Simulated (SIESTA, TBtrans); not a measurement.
# Transport through 2 layers of MgO(001) between Fe(100) leads (relaxed at zero bias, lead layers held), part 2 of 4

Aim: how much does the transmission of 2 layers of MgO(001) between Fe(100) leads (relaxed at zero bias, lead layers held) hang on the level of theory, and what does each level cost? The current runs along the third cell vector; the first and last atoms are layers of the leads.

SIESTA 5.4.2 and TBtrans 5.4.2; PBE, numerical atomic orbitals (DZP), PseudoDojo norm-conserving files converted to PSML; other levels are named step by step (the session's first sound run).

So far. Step 2 (Relaxing the channel): The path lists 14 of the run's 15 geometries; the energy of the last one is missing from the table. From the first geometry to the last the energy changes by -0.116 eV. Step 3 (The electrode): SIESTA lists orbital radii in bohr. The longest on the lead's atoms, 6.58 bohr, is 3.48 Å, so two such orbitals overlap up to 6.96 Å; the nearest atoms of layers two apart are 10.11 Å apart.

## (4) The junction at zero bias, case PBE, DZP, periodic

This step: PBE, numerical atomic orbitals (DZP), PseudoDojo norm-conserving files converted to PSML; periodic run of the junction (SIESTA 5.4.2).

System of this step: 2 layers of MgO(001) between Fe(100) leads as built, then relaxed. The cell holds 20 atoms: 16 Fe, 2 O and 2 Mg. Cell: a = 2.830 Å, b = 2.830 Å, c = 27.645 Å, α = 90.0°, β = 90.0°, γ = 90.0°. Regions: left electrode layer, 6 atoms (6 Fe); scattering region, 8 atoms (4 Fe, 2 O and 2 Mg); right electrode layer, 6 atoms (6 Fe). The structure's axis is c.

The junction runs as a periodic cell, and its Hamiltonian is saved for the transmission.

File DEV.fdf:

```
SystemLabel DEV
NumberOfAtoms 20
NumberOfSpecies 3
%block ChemicalSpeciesLabel
  1 26 Fe
  2 8 O
  3 12 Mg
%endblock ChemicalSpeciesLabel
LatticeConstant 1.0 Ang
%block LatticeVectors
  2.830000 0.000000 0.000000
  0.000000 2.830000 0.000000
  0.000000 0.000000 27.645000
%endblock LatticeVectors
AtomicCoordinatesFormat Ang
%block AtomicCoordinatesAndAtomicSpecies
  0.000000 0.000000 0.707500 1
  1.415000 1.415000 2.122500 1
  0.000000 0.000000 3.537500 1
  1.415000 1.415000 4.952500 1
  0.000000 0.000000 6.367500 1
  1.415000 1.415000 7.782500 1
  0.000000 0.000000 9.193637 1
  1.415000 1.415000 10.522327 1
  1.415000 1.415000 12.744628 2
  0.000000 0.000000 12.683281 3
  -0.000000 0.000000 14.899621 2
  1.415000 1.415000 14.962882 3
  0.000000 0.000000 17.122607 1
  1.415000 1.415000 18.451752 1
  0.000000 0.000000 19.862500 1
  1.415000 1.415000 21.277500 1
  0.000000 0.000000 22.692500 1
  1.415000 1.415000 24.107500 1
  0.000000 0.000000 25.522500 1
  1.415000 1.415000 26.937500 1
%endblock AtomicCoordinatesAndAtomicSpecies
%block DM.InitSpin
  1 2.50
  2 2.50
  3 2.50
  4 2.50
  5 2.50
  6 2.50
  7 2.50
  8 2.50
  13 2.50
  14 2.50
  15 2.50
  16 2.50
  17 2.50
  18 2.50
  19 2.50
  20 2.50
%endblock DM.InitSpin
XC.Functional GGA
XC.Authors PBE
PAO.BasisSize DZP
PAO.EnergyShift 0.01 Ry
PAO.SplitNorm 0.15
Mesh.Cutoff 300 Ry
ElectronicTemperature 300 K
Spin polarized
MaxSCFIterations 200
SCF.MustConverge true
SCF.DM.Tolerance 0.0001
SCF.H.Tolerance 0.001 eV
SCF.Mixer.Method Pulay
SCF.Mixer.Weight 0.05
SCF.Mixer.History 10
WriteMullikenPop 1
%block kgrid.MonkhorstPack
  10 0 0 0.0
  0 10 0 0.0
  0 0 2 0.0
%endblock kgrid.MonkhorstPack
%block TS.Elecs
  Left
  Right
%endblock TS.Elecs
%block TS.Elec.Left
  HS ELEC.TSHS
  DM-init bulk
  chemical-potential Left
  semi-inf-direction -A3
  electrode-position 1
  bulk true
  Eta 0.0001 eV
  Out-of-core true
  tbt.Out-of-core false
%endblock TS.Elec.Left
%block TS.Elec.Right
  HS ELEC.TSHS
  DM-init bulk
  chemical-potential Right
  semi-inf-direction +A3
  electrode-position end -1
  bulk true
  Eta 0.0001 eV
  Out-of-core true
  tbt.Out-of-core false
%endblock TS.Elec.Right
%block TS.ChemPots
  Left
  Right
%endblock TS.ChemPots
%block TS.ChemPot.Left
  mu V/2
  contour.eq
    begin
      C-Left
      T-Left
    end
%endblock TS.ChemPot.Left
%block TS.Contour.C-Left
  part circle
  from -110.0 eV + V/2 to -10 kT + V/2
  points 40
  method g-legendre
%endblock TS.Contour.C-Left
%block TS.Contour.T-Left
  part tail
  from prev to inf
  points 10
  method g-fermi
%endblock TS.Contour.T-Left
%block TS.ChemPot.Right
  mu -V/2
  contour.eq
    begin
      C-Right
      T-Right
    end
%endblock TS.ChemPot.Right
%block TS.Contour.C-Right
  part circle
  from -110.0 eV - V/2 to -10 kT - V/2
  points 40
  method g-legendre
%endblock TS.Contour.C-Right
%block TS.Contour.T-Right
  part tail
  from prev to inf
  points 10
  method g-fermi
%endblock TS.Contour.T-Right
TS.Elecs.Neglect.Principal true
TS.Contours.Eq.Pole 2.5 eV
%block TS.Contours.nEq
  neq
%endblock TS.Contours.nEq
%block TS.Contour.nEq.neq
  part line
  from -|V|/2 - 5 kT to |V|/2 + 5 kT
  delta 0.02 eV
  method mid-rule
%endblock TS.Contour.nEq.neq
Diag.ParallelOverK true
SaveElectrostaticPotential true
DM.UseSaveDM true
SolutionMethod diagon
TS.HS.Save true
```

Command:

```sh
OMP_NUM_THREADS=1 mpirun -n 4 siesta DEV.fdf > periodic.scf0.out
```

Log:

```text
[set-up: chosen lines alone; mixer, timer, moment and ruler lines and repeats of a warning are left out throughout]
                           *  WELCOME TO SIESTA  *
reinit: Reading from file DEV.fdf
reinit: System Label: DEV
Semicore shell(s) with  8 electrons included in the valence for Fe
Semicore shell(s) with  8 electrons included in the valence for Mg
# WARNING: This information might be incomplete!
siesta: System type = bulk
initatomlists: Number of atoms, orbitals, and projectors:     20   348   330
redata: Spin configuration                          = collinear
redata: Mesh Cutoff                                 =   300.0000 Ry
redata: Max. number of SCF Iter                     =      200
Total number of electrons:   288.000000
siesta: k-grid: Number of k-points = 116
Attempting to read DM from file... Failed...
InitMesh: MESH = 30 x 30 x 300 = 270000
InitMesh: Mesh cutoff (required, used) =   300.000   310.579 Ry
[...]
iscf     Eharris(eV)        E_KS(eV)     FreeEng(eV)     dDmax    Ef(eV) dHmax(eV)
   scf:    1   -58450.484836   -58632.064585   -58632.119807  0.566849 -2.209921 18.281377
   scf:    2   -58614.179150   -58633.187140   -58633.233280  0.114395 -2.628304 41.616117
   scf:    3   -58350.483652   -58573.974310   -58574.019753  0.286964 -2.745357 81.593353
   scf:    4   -58650.674454   -58649.039591   -58649.088669  0.156084 -3.419018 45.307820
   scf:    5   -58618.708578   -58658.878123   -58658.926733  0.167004 -3.557974 40.233005
   scf:    6   -58664.078936   -58676.398156   -58676.440600  0.201435 -3.996678 23.880878
   scf:    7   -58686.398192   -58682.963326   -58683.006902  0.064078 -4.463804 21.367479
   scf:    8   -58685.367871   -58684.881985   -58684.926516  0.045125 -4.504150 17.588111
   scf:    9   -58688.958825   -58688.076676   -58688.126382  0.043495 -4.498467  4.636680
   scf:   10   -58688.262483   -58688.196335   -58688.246016  0.007949 -4.483115  2.746966
   scf:   11   -58688.274683   -58688.240045   -58688.289725  0.005383 -4.477211  1.956546
   scf:   12   -58688.257874   -58688.259363   -58688.308269  0.009997 -4.466912  2.324589
   scf:   13   -58688.332655   -58688.307106   -58688.354655  0.011123 -4.457108  2.088013
   scf:   14   -58688.244867   -58688.326645   -58688.375081  0.008139 -4.455147  1.252754
   scf:   15   -58688.393308   -58688.377532   -58688.424033  0.009848 -4.445640  0.514832
   scf:   16   -58688.375395   -58688.379323   -58688.425180  0.005013 -4.442345  0.799390
   scf:   17   -58688.392296   -58688.386053   -58688.431683  0.001631 -4.442639  0.640542
   scf:   18   -58688.423156   -58688.404520   -58688.448835  0.006011 -4.441725  0.735255
   scf:   19   -58688.425333   -58688.415743   -58688.459549  0.002959 -4.443566  0.435755
   scf:   20   -58688.423982   -58688.420273   -58688.463830  0.001732 -4.443073  0.239857
   scf:   21   -58688.422437   -58688.421370   -58688.464701  0.000873 -4.443106  0.233269
   scf:   22   -58688.429830   -58688.425471   -58688.467908  0.002734 -4.442171  0.212948
   scf:   23   -58688.427404   -58688.426636   -58688.468869  0.000913 -4.441756  0.050077
   scf:   24   -58688.427806   -58688.427216   -58688.469177  0.000729 -4.440818  0.052020
   scf:   25   -58688.428344   -58688.427786   -58688.469483  0.000788 -4.438530  0.034506
   scf:   26   -58688.428547   -58688.428159   -58688.469616  0.000623 -4.437131  0.027748
   scf:   27   -58688.428158   -58688.428161   -58688.469633  0.000253 -4.436998  0.022127
   scf:   28   -58688.428491   -58688.428326   -58688.469699  0.000537 -4.437055  0.024989
   scf:   29   -58688.428505   -58688.428420   -58688.469736  0.000202 -4.437087  0.010032
   scf:   30   -58688.428474   -58688.428448   -58688.469745  0.000133 -4.436954  0.014000
   scf:   31   -58688.428438   -58688.428443   -58688.469753  0.000088 -4.436939  0.012255
   scf:   32   -58688.428505   -58688.428475   -58688.469763  0.000094 -4.436866  0.007201
   scf:   33   -58688.428458   -58688.428466   -58688.469770  0.000099 -4.436883  0.006611
   scf:   34   -58688.428508   -58688.428486   -58688.469786  0.000325 -4.436760  0.011385
   scf:   35   -58688.428629   -58688.428557   -58688.469805  0.000307 -4.436622  0.012756
   scf:   36   -58688.428743   -58688.428648   -58688.469823  0.000304 -4.436399  0.008169
   scf:   37   -58688.428744   -58688.428696   -58688.469831  0.000193 -4.436290  0.003269
   scf:   38   -58688.428769   -58688.428732   -58688.469836  0.000139 -4.436199  0.002595
   scf:   39   -58688.428777   -58688.428755   -58688.469839  0.000153 -4.436139  0.005781
   scf:   40   -58688.428783   -58688.428769   -58688.469841  0.000062 -4.436129  0.002190
   scf:   41   -58688.428797   -58688.428783   -58688.469842  0.000068 -4.436117  0.001740
   scf:   42   -58688.428815   -58688.428799   -58688.469843  0.000100 -4.436092  0.002986
   scf:   43   -58688.428772   -58688.428785   -58688.469843  0.000051 -4.436145  0.001246
   scf:   44   -58688.428805   -58688.428795   -58688.469844  0.000069 -4.436141  0.001312
   scf:   45   -58688.428785   -58688.428790   -58688.469844  0.000021 -4.436160  0.001151
   scf:   46   -58688.428790   -58688.428790   -58688.469844  0.000021 -4.436165  0.000799
SCF Convergence by DM+H criterion
max |DM_out - DM_in|         :     0.0000210686
max |H_out - H_in|      (eV) :     0.0007987152
SCF cycle converged after 46 iterations
[...]
siesta: E_KS(eV) =           -58688.4288
[...]
Max    0.325375    constrained
[...]
siesta: Final energy (eV):
siesta:  Band Struct. =  -10384.245774
siesta:       Kinetic =   27566.475615
siesta:       Hartree =   24929.290112
siesta:         Edftu =       0.000000
siesta:       Eso     =       0.000000
siesta:    Ext. field =       0.000000
siesta:         Exch. =   -7956.740490
siesta:         Corr. =    -457.999107
siesta:     Bulk bias =       0.000000
siesta:   Exch.-corr. =   -8414.739597
siesta:  Ion-electron =  -79204.431819
siesta:       Ion-ion =  -23565.023100
siesta:       Ekinion =       0.000000
siesta: D3 dispersion =       0.000000
siesta:         Total =  -58688.428790
siesta:         Fermi =      -4.436165
siesta: Atomic forces (eV/Ang):
siesta:      1    0.000000    0.000000   -0.053941
siesta:      2    0.000000    0.000000    0.019930
siesta:      3    0.000000    0.000000   -0.046779
siesta:      4   -0.000000   -0.000000   -0.019246
siesta:      5   -0.000000    0.000000   -0.131737
siesta:      6   -0.000000    0.000000   -0.324224
siesta:      7   -0.000000   -0.000000    0.045936
siesta:      8    0.000000   -0.000000    0.025117
siesta:      9   -0.000000   -0.000000    0.065155
siesta:     10   -0.000000    0.000000    0.107063
siesta:     11   -0.000000   -0.000000   -0.060392
siesta:     12   -0.000000   -0.000000   -0.108500
siesta:     13    0.000000    0.000000   -0.015700
siesta:     14   -0.000000   -0.000000   -0.053777
siesta:     15    0.000000   -0.000000    0.325375
siesta:     16    0.000000    0.000000    0.133069
siesta:     17   -0.000000    0.000000    0.020041
siesta:     18   -0.000000   -0.000000    0.046799
siesta:     19   -0.000000   -0.000000   -0.019903
siesta:     20   -0.000000   -0.000000    0.053895
siesta: ----------------------------------------
siesta:    Tot    0.000000    0.000000    0.008181
[...]
WARNING: BASIS_ENTHALPY and BASIS_HARRIS_ENTHALPY files are deprecated. They will be removed in future releases.
[...]
Mulliken Atomic Populations:
Atom #   charge [q] valence [e]      Sz [e]  Species
     1    -0.000251   16.000251    2.202546  Fe
     2    -0.000955   16.000955    2.218215  Fe
     3    -0.000347   16.000347    2.238246  Fe
     4     0.000465   15.999535    2.254609  Fe
     5    -0.007640   16.007640    2.294822  Fe
     6     0.024707   15.975293    2.403275  Fe
     7    -0.100900   16.100900    2.362507  Fe
     8     0.148006   15.851994    2.975486  Fe
     9    -0.938503    6.938503    0.038521  O
    10     0.875855    9.124145   -0.056492  Mg
    11    -0.938715    6.938715    0.038500  O
    12     0.875140    9.124860   -0.056544  Mg
    13     0.147760   15.852240    2.974991  Fe
    14    -0.100481   16.100481    2.362284  Fe
    15     0.024548   15.975452    2.402735  Fe
    16    -0.007613   16.007613    2.294646  Fe
    17     0.000477   15.999523    2.254651  Fe
    18    -0.000347   16.000347    2.238202  Fe
    19    -0.000946   16.000946    2.218225  Fe
    20    -0.000260   16.000260    2.202487  Fe
-------------------------------------------
 Total    -0.000000               37.861911
[...]
Job completed
Job completed
```

It took 12 min on 4 MPI ranks of Intel Xeon Platinum 8259CL at 2.50GHz (Skylake/Cascade Lake), shared host; peak memory 1.1 GiB.

Numbers from this step:

```yaml
free_energy: -58688.4698 eV
fermi_energy: -4.436 eV
orbitals: 348
```

Mulliken moment by atom:

| atom | Mulliken moment (μB) |
| --- | --- |
| Fe1 | 2.20 |
| Fe2 | 2.22 |
| Fe3 | 2.24 |
| Fe4 | 2.25 |
| Fe5 | 2.29 |
| Fe6 | 2.40 |
| Fe7 | 2.36 |
| Fe8 | 2.98 |
| O9 | 0.04 |
| Mg10 | -0.06 |
| O11 | 0.04 |
| Mg12 | -0.06 |
| Fe13 | 2.98 |
| Fe14 | 2.36 |
| Fe15 | 2.40 |
| Fe16 | 2.29 |
| Fe17 | 2.25 |
| Fe18 | 2.24 |
| Fe19 | 2.22 |
| Fe20 | 2.20 |

This run is periodic; the leads' self-energies come in only at the next step.

(Continued in part 3 of 4.)

[Logs are printed without paths, hosts, clocks, repeated set-up lines and the standing remarks that a program may print on its own settings, such as how far it seeks lower states.]

[Hosts, paths, dates, database ids (printed as entryN), source tags and the programs' standing remarks are cut or masked in the printed files.]

[The hand estimate by Mott's formula is printed only where it lies within 25 % of the full integral.]
